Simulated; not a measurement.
System: GaAs wire along [110], 6 atoms a period, H-terminated.

The cell holds 14 atoms: 3 As, 8 H and 3 Ga. Cell: a = 12.920 Å, b = 13.446 Å, c = 4.158 Å, α = 90.0°, β = 90.0°, γ = 90.0°. Vacuum lies along a and b. The structure's axis is c.

```xyz
14
Lattice="12.9200 0.0000 0.0000 0.0000 13.4460 0.0000 0.0000 0.0000 4.1578" Properties=species:S:1:pos:R:3
As    5.6487    4.6188    0.0000
H     6.8319    3.6586    0.0000
Ga    6.8707    6.7230    0.0000
H     4.1230    2.5682    2.0789
H     3.1519    5.1750    2.0789
H     4.1230   10.8778    2.0789
H     3.1519    8.2710    2.0789
Ga    4.2990    4.1190    2.0789
Ga    4.2990    9.3270    2.0789
As    8.2956    6.7230    2.0789
H     9.2946    5.5774    2.0789
H     9.2946    7.8686    2.0789
As    5.6487    8.8272    0.0000
H     6.8319    9.7874    0.0000
```

Method: DFT r2SCAN, plane waves, PAW; bands of a perfect wire at the PBE geometry; PAW set soft_1. Settings: cutoff 500 eV, 1×1×15 k-mesh, Fermi-Dirac occupations, smearing width 0.05 eV, PAW set soft 1.

Give the electronic bands at this level of theory.

The 92 valence electrons fill 46 bands exactly, which allows a gap. The path shows a direct gap of 2.67 eV (valence top at Γ, conduction bottom at Γ).

The electronic bands at the labelled points (eV, zero at the Fermi level):

| point | band 43 | band 44 | band 45 | band 46 | band 47 | band 48 | band 49 | band 50 |
| --- | --- | --- | --- | --- | --- | --- | --- | --- |
| Γ | -2.45 | -2.06 | -1.45 | -1.34 | 1.33 | 2.21 | 2.24 | 3.17 |
| halfway | -2.77 | -2.56 | -2.03 | -2.01 | 2.55 | 2.80 | 2.84 | 3.56 |
| Z | -2.91 | -2.73 | -2.55 | -2.53 | 2.31 | 2.67 | 3.03 | 3.30 |

Measured cost: 2.5 min on 4 threads of Intel Xeon Platinum 8259CL at 2.50GHz (Skylake/Cascade Lake), shared host (SCF and bands, r2SCAN, Ga3As3H8, 14 atoms, k-mesh 1×1×15, cutoff 500 eV).

[Logs are printed without paths, hosts, clocks, repeated set-up lines and the standing remarks that a program may print on its own settings, such as how far it seeks lower states.]

[Hosts, paths, dates, database ids (printed as entryN), source tags and the programs' standing remarks are cut or masked in the printed files.]
